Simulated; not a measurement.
Planning a run of the program on MoS2 (2H monolayer). The input:

```yaml
crystal:
  lattice:
    - [3.1166799325, 0.0, 0.0]
    - [-1.5583399662, 2.699123997, 0.0]
    - [0.0, 0.0, 29.5]
  atoms:
    - { symbol: Mo, position: [0.3333333333, 0.6666666667, 0.5] }
    - { symbol: S, position: [0.6666666667, 0.3333333333, 0.5530285341] }
    - { symbol: S, position: [0.6666666667, 0.3333333333, 0.4469714659] }
  periodic: [true, true, false]
kpoints:
  mp_grid: { grid: [9, 9, 1] }
hamiltonian:
  xc: pbesol
scf:
  occupations: { method: fixed }
  convergence: { dr2_threshold: 1.0e-10 }
gw:
  n_empty_bands: 481
  ecut_chi: 90.0
  qp_bands: [v2, c2]
  qp_kpoints: band_edges
  screening: { model: contour_deformation }
```

```sh
dft run input.yaml --threads 3 --pin off --max-ram 92160MiB --backend cuda --events-out ev --progress --plain --runs-dir out --devices 1 --max-vram 13GiB
```

Q: How long will it take on 1 × NVIDIA H100 80GB HBM3 (shared by 6 runs) with 3 threads of AMD EPYC 7R13 (Zen 3), shared host, and how much memory?

It took 60 s; on shared hardware allow 30 s to 2 min. Peak host memory was 2.1 GiB. The sizes that set the cost: 4803 plane waves a state, 12 irreducible k points, 494 bands summed, 519 plane waves in the screening and 10 SCF cycles.

The screening grows as filled bands × empty bands × pairs of k points, times the square of the screening basis for the matrix.

[Paths, hosts, dates, memory and timing lines, banners, echoed tables and standing remarks are left out of the program output.]

[Logs are printed without paths, hosts, clocks, repeated set-up lines and the standing remarks that a program may print on its own settings, such as how far it seeks lower states.]

[Runs of the session that timed out or met a known fault of the program may be left out.]

[Cells called generated may have been cut or substituted from an entry of the Crystallography Open Database or the Materials Project.]

[Hosts, paths, dates, database ids (printed as entryN), source tags and the programs' standing remarks are cut or masked in the printed files.]
